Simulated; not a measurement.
# LiH (001) on SrIrO3(001): work function and capacitance, part 3 of 7

Wanted: Δφ, ε and EOT of LiH (001) on SrIrO3(001).

Plane-wave DFT, LDA, built-in PAW (the session's first sound run).

So far, work function, upper face (eV): step 2 (the bare metal) 5.35; step 3 (19 atoms, units 1) 4.48.

## Step 6: Field on, atoms free, 19 atoms, units 1, field 0.1 V/Å

Now the atoms may follow the field. A weak field makes forces of meV/Å to tens of meV/Å, so the force tolerance is set well below the usual one.

Contents of input.yaml:

```yaml
crystal:
  lattice:
    - [4.0800000039, 0.0, 0.0]
    - [0.0, 4.0800000039, 0.0]
    - [0.0, 0.0, 29.6224718662]
  atoms:
    - { symbol: Sr, position: [0.0, 0.0, 0.303823396] }
    - { symbol: O, position: [0.5, 0.5, 0.303823396] }
    - { symbol: Ir, position: [0.5, 0.5, 0.3687907755] }
    - { symbol: O, position: [0.0, 0.5, 0.3687907755] }
    - { symbol: O, position: [0.5, 0.0, 0.3687907755] }
    - { symbol: Sr, position: [0.0, 0.0, 0.4344930688] }
    - { symbol: O, position: [0.5, 0.5, 0.432893758] }
    - { symbol: Ir, position: [0.5, 0.5, 0.4963525082] }
    - { symbol: O, position: [0.0, 0.5, 0.4924170447] }
    - { symbol: O, position: [0.5, 0.0, 0.4924170447] }
    - { symbol: Sr, position: [0.0, 0.0, 0.5654988354] }
    - { symbol: O, position: [0.5, 0.5, 0.5592901481] }
    - { symbol: Ir, position: [0.5, 0.5, 0.6280233694] }
    - { symbol: O, position: [0.0, 0.5, 0.6172714901] }
    - { symbol: O, position: [0.5, 0.0, 0.6172714901] }
    - { symbol: Li, position: [0.5, 0.0, 0.6818706094] }
    - { symbol: Li, position: [0.0, 0.5, 0.6818706094] }
    - { symbol: H, position: [0.5, 0.5, 0.6823490689] }
    - { symbol: H, position: [0.0, 0.0, 0.6994858014] }
kpoints:
  mp_grid: { grid: [8, 8, 1] }
hamiltonian:
  xc: lda
scf:
  occupations: { method: fermi_dirac, width: 0.1 }
  convergence: { dr2_threshold: 1.0e-10 }
efield:
  axis: 3
  dipole_correction: true
  ramp_position: 0.9513
  ramp_width: 0.0606
  amplitude: 0.1
relax:
  f_tol: 0.001
  max_steps: 60
  constraints: [{ sites: [0, 1, 2, 3, 4] }]
output:
  write_potential: true
  write_density: true
  volumetric_format: npy
```

Launch:

```
$ dft run input.yaml --threads 4 --pin off --max-ram 12288MiB --backend cpu --events-out ev --progress --plain --runs-dir out
```

Numbers of over 12 decimals in the logs are rounded to 6 here.

Output:

```text
[...]
Crystal: 19 atoms, lattice volume = 493.108 Å³
Basis set: ecut = 420 eV, 9643 PW (Γ)
Bands: 91, of which v1, the nominal top of the filled ones, is band 72 counted from 1 (71 counted from 0)
Symmetry: 8 space group operations
[...]
k-points: 15 of 64
[...]
SCF iter   1: F=—  HF=-50771.472953 eV  |F-HF|=—  |Δ(HF+E_count)|=         —  Δρ=9.92e-2  dr2=6.96e1  ethr=3.10e-3  p=0.134 e·Å  D=4.93e-2 V/Å  ΔV_dip=-1.46 eV  dr2_dipole=8.13e0  V_vac-E_F(+/−)=8.20/6.94 eV  ⟨swp⟩=10.4  Hψ=7451  notcnv=0  defer=54
[...]
SCF iter  24: F=-50757.339106 eV  HF=-50757.339106 eV  |F-HF|=5.09e-11  |Δ(HF+E_count)|=  1.96e-10  Δρ=8.92e-8  dr2=6.27e-11  ethr=1.00e-12  p=-0.107 e·Å  D=-3.94e-2 V/Å  ΔV_dip=1.17 eV  dr2_dipole=1.34e-13  V_vac-E_F(+/−)=5.13/1.25 eV  ⟨swp⟩=7.8  Hψ=7180  notcnv=0
SCF 1 converged in 24 iterations: F = -50757.339106 eV  dr2 = 6.27e-11
[...]
relax step   1: F+E_penalty+E_count = -50757.33910550 eV  Δ(F+E_penalty+E_count) = +0.000e0 eV  max|allowed force component| = 2.497e-2 eV/Å  Δτ_max = 0.0000 Å  (24 SCF iters, accepted)
[...]
SCF iter  12: F=-50757.338189 eV  HF=-50757.338189 eV  |F-HF|=3.64e-11  |Δ(HF+E_count)|=  1.67e-10  Δρ=8.52e-8  dr2=6.65e-11  ethr=1.00e-12  p=-0.095 e·Å  D=-3.50e-2 V/Å  ΔV_dip=1.04 eV  dr2_dipole=7.60e-14  V_vac-E_F(+/−)=5.00/1.25 eV  ⟨swp⟩=7.2  Hψ=7082  notcnv=0
SCF 2 converged in 12 iterations: F = -50757.338189 eV  dr2 = 6.65e-11
relax step   2: F+E_penalty+E_count = -50757.33818941 eV  Δ(F+E_penalty+E_count) = +9.161e-4 eV  max|allowed force component| = 6.277e-2 eV/Å  Δτ_max = 0.0434 Å  (12 SCF iters, rejected (line search))
SCF iter   1: F=—  HF=-50757.339685 eV  |F-HF|=—  |Δ(HF+E_count)|=         —  Δρ=4.24e-4  dr2=1.74e-3  ethr=1.51e-5  p=-0.095 e·Å  D=-3.50e-2 V/Å  ΔV_dip=1.04 eV  dr2_dipole=3.36e-4  V_vac-E_F(+/−)=5.00/1.25 eV  ⟨swp⟩=4.0  Hψ=2331  notcnv=0  defer=104
[...]
SCF iter  11: F=-50757.339289 eV  HF=-50757.339289 eV  |F-HF|=7.28e-12  |Δ(HF+E_count)|=  1.89e-10  Δρ=9.97e-8  dr2=8.96e-11  ethr=1.00e-12  p=-0.104 e·Å  D=-3.81e-2 V/Å  ΔV_dip=1.13 eV  dr2_dipole=3.60e-12  V_vac-E_F(+/−)=5.09/1.25 eV  ⟨swp⟩=8.0  Hψ=7873  notcnv=0
SCF 3 converged in 11 iterations: F = -50757.339289 eV  dr2 = 8.96e-11
relax step   3: F+E_penalty+E_count = -50757.33928932 eV  Δ(F+E_penalty+E_count) = -1.838e-4 eV  max|allowed force component| = 6.542e-3 eV/Å  Δτ_max = 0.0104 Å  (11 SCF iters, accepted)
[...]
relax step   4: F+E_penalty+E_count = -50757.33929923 eV  Δ(F+E_penalty+E_count) = -9.908e-6 eV  max|allowed force component| = 2.336e-3 eV/Å  Δτ_max = 0.0007 Å  (10 SCF iters, accepted)
[...]
relax step   5: F+E_penalty+E_count = -50757.33930015 eV  Δ(F+E_penalty+E_count) = -9.236e-7 eV  max|allowed force component| = 2.100e-3 eV/Å  Δτ_max = 0.0008 Å  (10 SCF iters, accepted)
SCF iter   1: F=—  HF=-50757.339152 eV  |F-HF|=—  |Δ(HF+E_count)|=         —  Δρ=2.89e-5  dr2=3.62e-6  ethr=5.22e-8  p=-0.103 e·Å  D=-3.79e-2 V/Å  ΔV_dip=1.12 eV  dr2_dipole=1.82e-7  V_vac-E_F(+/−)=5.09/1.25 eV  ⟨swp⟩=2.3  Hψ=2076  notcnv=0  defer=104
[...]
SCF iter   9: F=-50757.339301 eV  HF=-50757.339301 eV  |F-HF|=1.31e-10  |Δ(HF+E_count)|=  2.69e-10  Δρ=6.93e-8  dr2=3.30e-11  ethr=1.00e-12  p=-0.103 e·Å  D=-3.79e-2 V/Å  ΔV_dip=1.12 eV  dr2_dipole=7.64e-16  V_vac-E_F(+/−)=5.09/1.25 eV  ⟨swp⟩=7.6  Hψ=7211  notcnv=0
SCF 6 converged in 9 iterations: F = -50757.339301 eV  dr2 = 3.30e-11
relax step   6: F+E_penalty+E_count = -50757.33930068 eV  Δ(F+E_penalty+E_count) = -5.320e-7 eV  max|allowed force component| = 8.533e-4 eV/Å  Δτ_max = 0.0003 Å  (9 SCF iters, accepted)
[...]
SCF converged after 9 iterations
Free energy (F): -50757.339301 eV
[...]
Internal energy: -50756.945679 eV  (E = F + TS)
E sigma→0 (E₀):  -50757.142490 eV
Entropy (-TS):   -0.393621 eV (-20.717 meV/atom)
Fermi energy:    3.172537 eV
Dipole field:    D = -0.037946 V/Å  (p = -0.103406 e·Å, saw-weighted, corrected)
Work function:   not extracted (applied field tilts the vacuum); planar V_es + V_field profile in the machine report
[...]
--- Forces (eV/Å), atoms counted from 1 ---
  atom   1  Sr     0.00000000     0.00000000     2.20790041
  atom   2  O     -0.00000000     0.00000000    -0.99078961
  atom   3  Ir    -0.00000000     0.00000000    -0.17917007
  atom   4  O     -0.00000000     0.00000000    -0.51914678
  atom   5  O     -0.00000000    -0.00000000    -0.51914678
  atom   6  Sr    -0.00000000     0.00000000    -0.00001584
  atom   7  O     -0.00000000     0.00000000    -0.00041141
  atom   8  Ir     0.00000000     0.00000000     0.00029610
  atom   9  O     -0.00000000    -0.00000000    -0.00000968
  atom  10  O      0.00000000     0.00000000    -0.00000968
  atom  11  Sr    -0.00000000    -0.00000000    -0.00018621
  atom  12  O     -0.00000000    -0.00000000    -0.00004854
  atom  13  Ir    -0.00000000     0.00000000    -0.00085326
  atom  14  O     -0.00000000     0.00000000     0.00015987
  atom  15  O      0.00000000    -0.00000000     0.00015987
  atom  16  Li     0.00000000     0.00000000    -0.00000462
  atom  17  Li    -0.00000000     0.00000000    -0.00000462
  atom  18  H      0.00000000     0.00000000     0.00059893
  atom  19  H     -0.00000000     0.00000000    -0.00002292
  max |Σ_I F_I| component: 7.05e-4 eV/Å
--- Band table (eV; the first three rows and the last of 15) ---
  k-point 0: bands = [... 68 lower, 1.6572, 2.1002, 2.1002, 2.5216, 2.5334, 3.1578, 3.1578, 3.1884, ... 15 higher]
  k-point 1: bands = [... 68 lower, 1.6457, 2.0297, 2.0885, 2.9760, 3.0154, 3.1483, 3.1716, 3.4207, ... 15 higher]
  k-point 2: bands = [... 68 lower, 2.0484, 2.1828, 2.2193, 3.0830, 3.1282, 3.2701, 3.4531, 3.8422, ... 15 higher]
  k-point 14: bands = [... 68 lower, 3.2930, 3.4802, 3.6048, 3.6048, 3.6630, 5.2976, 6.2289, 6.2289, ... 15 higher]
--- Relaxed structure (6 steps of the walk, 5 accepted, 0 SCFs on fresh bases) ---
  F+E_penalty+E_count = -50757.33930068 eV   max|allowed force component| = 8.533e-4 eV/Å
  atoms:
    - { symbol: Sr, position: [0.0, 0.0, 0.303823] }
    - { symbol: O, position: [0.500000, 0.500000, 0.303823] }
    - { symbol: Ir, position: [0.500000, 0.500000, 0.368791] }
    - { symbol: O, position: [0.0, 0.500000, 0.368791] }
    - { symbol: O, position: [0.500000, 0.0, 0.368791] }
    - { symbol: Sr, position: [0, 0.0, 0.434485] }
    - { symbol: O, position: [0.500000, 0.500000, 0.432894] }
    - { symbol: Ir, position: [0.500000, 0.500000, 0.496349] }
    - { symbol: O, position: [0, 0.500000, 0.492394] }
    - { symbol: O, position: [0.500000, 0.0, 0.492394] }
    - { symbol: Sr, position: [0, 0.0, 0.565564] }
    - { symbol: O, position: [0.500000, 0.500000, 0.559279] }
    - { symbol: Ir, position: [0.500000, 0.500000, 0.628026] }
    - { symbol: O, position: [0, 0.500000, 0.617287] }
    - { symbol: O, position: [0.500000, 0.0, 0.617287] }
    - { symbol: Li, position: [0.500000, 0.0, 0.681976] }
    - { symbol: Li, position: [1.4839060707976194e-19, 0.500000, 0.681976] }
    - { symbol: H, position: [0.500000, 0.500000, 0.682337] }
    - { symbol: H, position: [-4.501385369946226e-19, 0, 0.699167] }
```

The job ended after 2.5 min (4 threads of Arm Neoverse V1, shared host; peak memory 1.4 GiB; 9.8 min of CPU time).

The steps of the relaxation:

```
step  energy less that of the first step (eV)  largest force component (eV/Å)
   1                                   0.0000                          0.0250
   2                                   0.0009                          0.0628
   3                                  -0.0002                          0.0065
   4                                  -0.0002                          0.0023
   5                                  -0.0002                          0.0021
   6                                  -0.0002                          0.0009
```

Relaxation step 2 was tried and not accepted.

Forces are held to the 8 operations that the run works with; a distortion that breaks them can't arise in this run.

Final coordinates:

```cif
data_structure
_symmetry_space_group_name_H-M 'P 1'
_symmetry_Int_Tables_number 1
_cell_length_a 4.0800
_cell_length_b 4.0800
_cell_length_c 29.6225
_cell_angle_alpha 90.000
_cell_angle_beta 90.000
_cell_angle_gamma 90.000
_cell_volume 493.11
loop_
_atom_site_label
_atom_site_type_symbol
_atom_site_fract_x
_atom_site_fract_y
_atom_site_fract_z
_atom_site_occupancy
Sr1 Sr 0.00000 0.00000 0.30382 1
O2 O 0.50000 0.50000 0.30382 1
Ir3 Ir 0.50000 0.50000 0.36879 1
O4 O 0.00000 0.50000 0.36879 1
O5 O 0.50000 0.00000 0.36879 1
Sr6 Sr 0.00000 0.00000 0.43449 1
O7 O 0.50000 0.50000 0.43289 1
Ir8 Ir 0.50000 0.50000 0.49635 1
O9 O 0.00000 0.50000 0.49239 1
O10 O 0.50000 0.00000 0.49239 1
Sr11 Sr 0.00000 0.00000 0.56556 1
O12 O 0.50000 0.50000 0.55928 1
Ir13 Ir 0.50000 0.50000 0.62803 1
O14 O 0.00000 0.50000 0.61729 1
O15 O 0.50000 0.00000 0.61729 1
Li16 Li 0.50000 0.00000 0.68198 1
Li17 Li 0.00000 0.50000 0.68198 1
H18 H 0.50000 0.50000 0.68234 1
H19 H 0.00000 0.00000 0.69917 1
```

This step gave:

| Item | Value |
| --- | --- |
| energy at zero smearing | -50757.1425 eV |
| dipole along the normal | -0.1034 e·Å |

The relaxation took 6 steps and lowered the energy by 2.0e-4 eV; the largest force on the free atoms ends at 8.5e-4 eV/Å.

The dipole is -0.103 e·Å.

## Step 7: Field on, atoms free, 19 atoms, units 1, field -0.1 V/Å

The opposite sign, again from the field-free geometry; the difference of the two cancels what relaxes without a field.

input.yaml, as its differences from that of step 6:

```diff
@@ -37,3 +37,3 @@
   ramp_width: 0.0606
-  amplitude: 0.1
+  amplitude: -0.1
 relax:
```

Output:

```text
[...]
Crystal: 19 atoms, lattice volume = 493.108 Å³
Basis set: ecut = 420 eV, 9643 PW (Γ)
Bands: 91, of which v1, the nominal top of the filled ones, is band 72 counted from 1 (71 counted from 0)
Symmetry: 8 space group operations
[...]
k-points: 15 of 64
[...]
SCF iter   1: F=—  HF=-50771.488865 eV  |F-HF|=—  |Δ(HF+E_count)|=         —  Δρ=9.92e-2  dr2=6.91e1  ethr=3.10e-3  p=-0.135 e·Å  D=-4.94e-2 V/Å  ΔV_dip=1.46 eV  dr2_dipole=7.60e0  V_vac-E_F(+/−)=7.00/8.27 eV  ⟨swp⟩=10.3  Hψ=7384  notcnv=0  defer=54
[...]
SCF iter  24: F=-50757.389279 eV  HF=-50757.389279 eV  |F-HF|=2.04e-10  |Δ(HF+E_count)|=  1.09e-10  Δρ=1.01e-7  dr2=7.78e-11  ethr=1.00e-12  p=-0.388 e·Å  D=-1.43e-1 V/Å  ΔV_dip=4.22 eV  dr2_dipole=1.50e-12  V_vac-E_F(+/−)=3.76/2.26 eV  ⟨swp⟩=6.9  Hψ=7571  notcnv=0
SCF 1 converged in 24 iterations: F = -50757.389279 eV  dr2 = 7.78e-11
[...]
relax step   1: F+E_penalty+E_count = -50757.38927910 eV  Δ(F+E_penalty+E_count) = +0.000e0 eV  max|allowed force component| = 2.499e-2 eV/Å  Δτ_max = 0.0000 Å  (24 SCF iters, accepted)
[...]
SCF iter  12: F=-50757.388253 eV  HF=-50757.388253 eV  |F-HF|=5.82e-11  |Δ(HF+E_count)|=  2.76e-10  Δρ=8.57e-8  dr2=7.07e-11  ethr=1.00e-12  p=-0.401 e·Å  D=-1.47e-1 V/Å  ΔV_dip=4.36 eV  dr2_dipole=1.10e-13  V_vac-E_F(+/−)=3.90/2.26 eV  ⟨swp⟩=7.0  Hψ=6956  notcnv=0
SCF 2 converged in 12 iterations: F = -50757.388253 eV  dr2 = 7.07e-11
relax step   2: F+E_penalty+E_count = -50757.38825255 eV  Δ(F+E_penalty+E_count) = +1.027e-3 eV  max|allowed force component| = 6.638e-2 eV/Å  Δτ_max = 0.0464 Å  (12 SCF iters, rejected (line search))
SCF iter   1: F=—  HF=-50757.389928 eV  |F-HF|=—  |Δ(HF+E_count)|=         —  Δρ=4.35e-4  dr2=1.82e-3  ethr=1.39e-5  p=-0.401 e·Å  D=-1.47e-1 V/Å  ΔV_dip=4.36 eV  dr2_dipole=3.05e-4  V_vac-E_F(+/−)=3.90/2.26 eV  ⟨swp⟩=3.7  Hψ=2321  notcnv=0  defer=109
[...]
SCF iter  11: F=-50757.389480 eV  HF=-50757.389480 eV  |F-HF|=9.46e-11  |Δ(HF+E_count)|=  1.38e-10  Δρ=7.56e-8  dr2=4.88e-11  ethr=1.00e-12  p=-0.392 e·Å  D=-1.44e-1 V/Å  ΔV_dip=4.27 eV  dr2_dipole=2.90e-12  V_vac-E_F(+/−)=3.80/2.26 eV  ⟨swp⟩=7.6  Hψ=7556  notcnv=0
SCF 3 converged in 11 iterations: F = -50757.389480 eV  dr2 = 4.88e-11
relax step   3: F+E_penalty+E_count = -50757.38948049 eV  Δ(F+E_penalty+E_count) = -2.014e-4 eV  max|allowed force component| = 6.241e-3 eV/Å  Δτ_max = 0.0119 Å  (11 SCF iters, accepted)
[...]
relax step   4: F+E_penalty+E_count = -50757.38948926 eV  Δ(F+E_penalty+E_count) = -8.769e-6 eV  max|allowed force component| = 2.958e-3 eV/Å  Δτ_max = 0.0007 Å  (9 SCF iters, accepted)
[...]
relax step   5: F+E_penalty+E_count = -50757.38949077 eV  Δ(F+E_penalty+E_count) = -1.509e-6 eV  max|allowed force component| = 2.411e-3 eV/Å  Δτ_max = 0.0008 Å  (10 SCF iters, accepted)
SCF iter   1: F=—  HF=-50757.389351 eV  |F-HF|=—  |Δ(HF+E_count)|=         —  Δρ=2.26e-5  dr2=1.51e-6  ethr=3.03e-8  p=-0.393 e·Å  D=-1.44e-1 V/Å  ΔV_dip=4.27 eV  dr2_dipole=6.83e-9  V_vac-E_F(+/−)=3.80/2.26 eV  ⟨swp⟩=2.1  Hψ=2057  notcnv=0  defer=109
[...]
SCF iter   9: F=-50757.389491 eV  HF=-50757.389491 eV  |F-HF|=2.55e-10  |Δ(HF+E_count)|=  7.28e-12  Δρ=4.89e-8  dr2=2.07e-11  ethr=1.00e-12  p=-0.393 e·Å  D=-1.44e-1 V/Å  ΔV_dip=4.27 eV  dr2_dipole=4.07e-13  V_vac-E_F(+/−)=3.80/2.26 eV  ⟨swp⟩=7.0  Hψ=6887  notcnv=0
SCF 6 converged in 9 iterations: F = -50757.389491 eV  dr2 = 2.07e-11
relax step   6: F+E_penalty+E_count = -50757.38949123 eV  Δ(F+E_penalty+E_count) = -4.607e-7 eV  max|allowed force component| = 7.830e-4 eV/Å  Δτ_max = 0.0003 Å  (9 SCF iters, accepted)
[...]
SCF converged after 9 iterations
Free energy (F): -50757.389491 eV
[...]
Internal energy: -50757.001419 eV  (E = F + TS)
E sigma→0 (E₀):  -50757.195455 eV
Entropy (-TS):   -0.388072 eV (-20.425 meV/atom)
Fermi energy:    3.244481 eV
Dipole field:    D = -0.144066 V/Å  (p = -0.392592 e·Å, saw-weighted, corrected)
Work function:   not extracted (applied field tilts the vacuum); planar V_es + V_field profile in the machine report
[...]
--- Forces (eV/Å), atoms counted from 1 ---
  atom   1  Sr     0.00000000     0.00000000     2.23007746
  atom   2  O     -0.00000000     0.00000000    -1.02081407
  atom   3  Ir    -0.00000000     0.00000000    -0.16067532
  atom   4  O     -0.00000000     0.00000000    -0.52495227
  atom   5  O     -0.00000000    -0.00000000    -0.52495227
  atom   6  Sr     0.00000000     0.00000000     0.00002817
  atom   7  O      0.00000000     0.00000000     0.00006772
  atom   8  Ir    -0.00000000     0.00000000    -0.00035657
  atom   9  O     -0.00000000    -0.00000000     0.00003026
  atom  10  O      0.00000000     0.00000000     0.00003026
  atom  11  Sr     0.00000000    -0.00000000     0.00021218
  atom  12  O      0.00000000    -0.00000000     0.00045346
  atom  13  Ir     0.00000000     0.00000000     0.00078303
  atom  14  O     -0.00000000     0.00000000    -0.00019641
  atom  15  O      0.00000000    -0.00000000    -0.00019641
  atom  16  Li     0.00000000    -0.00000000     0.00001441
  atom  17  Li    -0.00000000     0.00000000     0.00001441
  atom  18  H     -0.00000000    -0.00000000    -0.00075580
  atom  19  H      0.00000000    -0.00000000     0.00001788
  max |Σ_I F_I| component: 1.17e-3 eV/Å
--- Band table (eV; the first three rows and the last of 15) ---
  k-point 0: bands = [... 68 lower, 1.6478, 2.1673, 2.1673, 2.5923, 2.6064, 3.2278, 3.2278, 3.2535, ... 15 higher]
  k-point 1: bands = [... 68 lower, 1.6456, 2.0941, 2.1557, 3.0499, 3.0877, 3.2184, 3.2430, 3.6491, ... 15 higher]
  k-point 2: bands = [... 68 lower, 2.1155, 2.2498, 2.2869, 3.1563, 3.1983, 3.3423, 3.5254, 3.9108, ... 15 higher]
  k-point 14: bands = [... 68 lower, 3.3644, 3.5509, 3.6765, 3.6765, 3.7292, 5.3551, 6.3277, 6.3277, ... 15 higher]
--- Relaxed structure (6 steps of the walk, 5 accepted, 0 SCFs on fresh bases) ---
  F+E_penalty+E_count = -50757.38949123 eV   max|allowed force component| = 7.830e-4 eV/Å
  atoms:
    - { symbol: Sr, position: [0.0, 0.0, 0.303823] }
    - { symbol: O, position: [0.500000, 0.500000, 0.303823] }
    - { symbol: Ir, position: [0.500000, 0.500000, 0.368791] }
    - { symbol: O, position: [0.0, 0.500000, 0.368791] }
    - { symbol: O, position: [0.500000, 0.0, 0.368791] }
    - { symbol: Sr, position: [0, 0.0, 0.434482] }
    - { symbol: O, position: [0.500000, 0.500000, 0.432899] }
    - { symbol: Ir, position: [0.500000, 0.500000, 0.496356] }
    - { symbol: O, position: [0, 0.500000, 0.492446] }
    - { symbol: O, position: [0.500000, 0.0, 0.492446] }
    - { symbol: Sr, position: [0, 0.0, 0.565438] }
    - { symbol: O, position: [0.500000, 0.500000, 0.559307] }
    - { symbol: Ir, position: [0.500000, 0.500000, 0.628018] }
    - { symbol: O, position: [0, 0.500000, 0.617257] }
    - { symbol: O, position: [0.500000, 0.0, 0.617257] }
    - { symbol: Li, position: [0.500000, 0.0, 0.681773] }
    - { symbol: Li, position: [-1.3738770789040345e-19, 0.500000, 0.681773] }
    - { symbol: H, position: [0.500000, 0.500000, 0.682363] }
    - { symbol: H, position: [4.998266263149459e-19, 0.0, 0.699840] }
```

The job ended after 2.6 min (4 threads; peak memory 1.4 GiB).

Relaxation path:

```
step  energy less that of the first step (eV)  largest force component (eV/Å)
   1                                   0.0000                          0.0250
   2                                   0.0010                          0.0664
   3                                  -0.0002                          0.0062
   4                                  -0.0002                          0.0030
   5                                  -0.0002                          0.0024
   6                                  -0.0002                          0.0008
```

Relaxation step 2 was tried and not accepted.

The run keeps the 8 symmetry operations that it works with, so distortions that break them were not tested.

The atoms that moved most (Å):

| atom | dx | dy | dz | length |
| --- | --- | --- | --- | --- |
| H19 | 0.000 | 0.000 | 0.010 | 0.010 |

This step gave:

```yaml
energy_at_zero_smearing: -50757.1955 eV
dipole_along_the_normal: -0.3926 e·Å
```

The relaxation took 6 steps and lowered the energy by 2.1e-4 eV; the largest force on the free atoms ends at 7.8e-4 eV/Å.

The dipole is -0.393 e·Å.

(Continued in part 4 of 7.)

[Logs are printed without paths, hosts, clocks, repeated set-up lines and the standing remarks that a program may print on its own settings, such as how far it seeks lower states.]

[Hosts, paths, dates, database ids (printed as entryN), source tags and the programs' standing remarks are cut or masked in the printed files.]

[Maps of the electrostatic potential energy from the program leave out the sawtooth potential of an applied field or a dipole correction, so their vacuum need not be flat; planar profiles and work functions include it.]
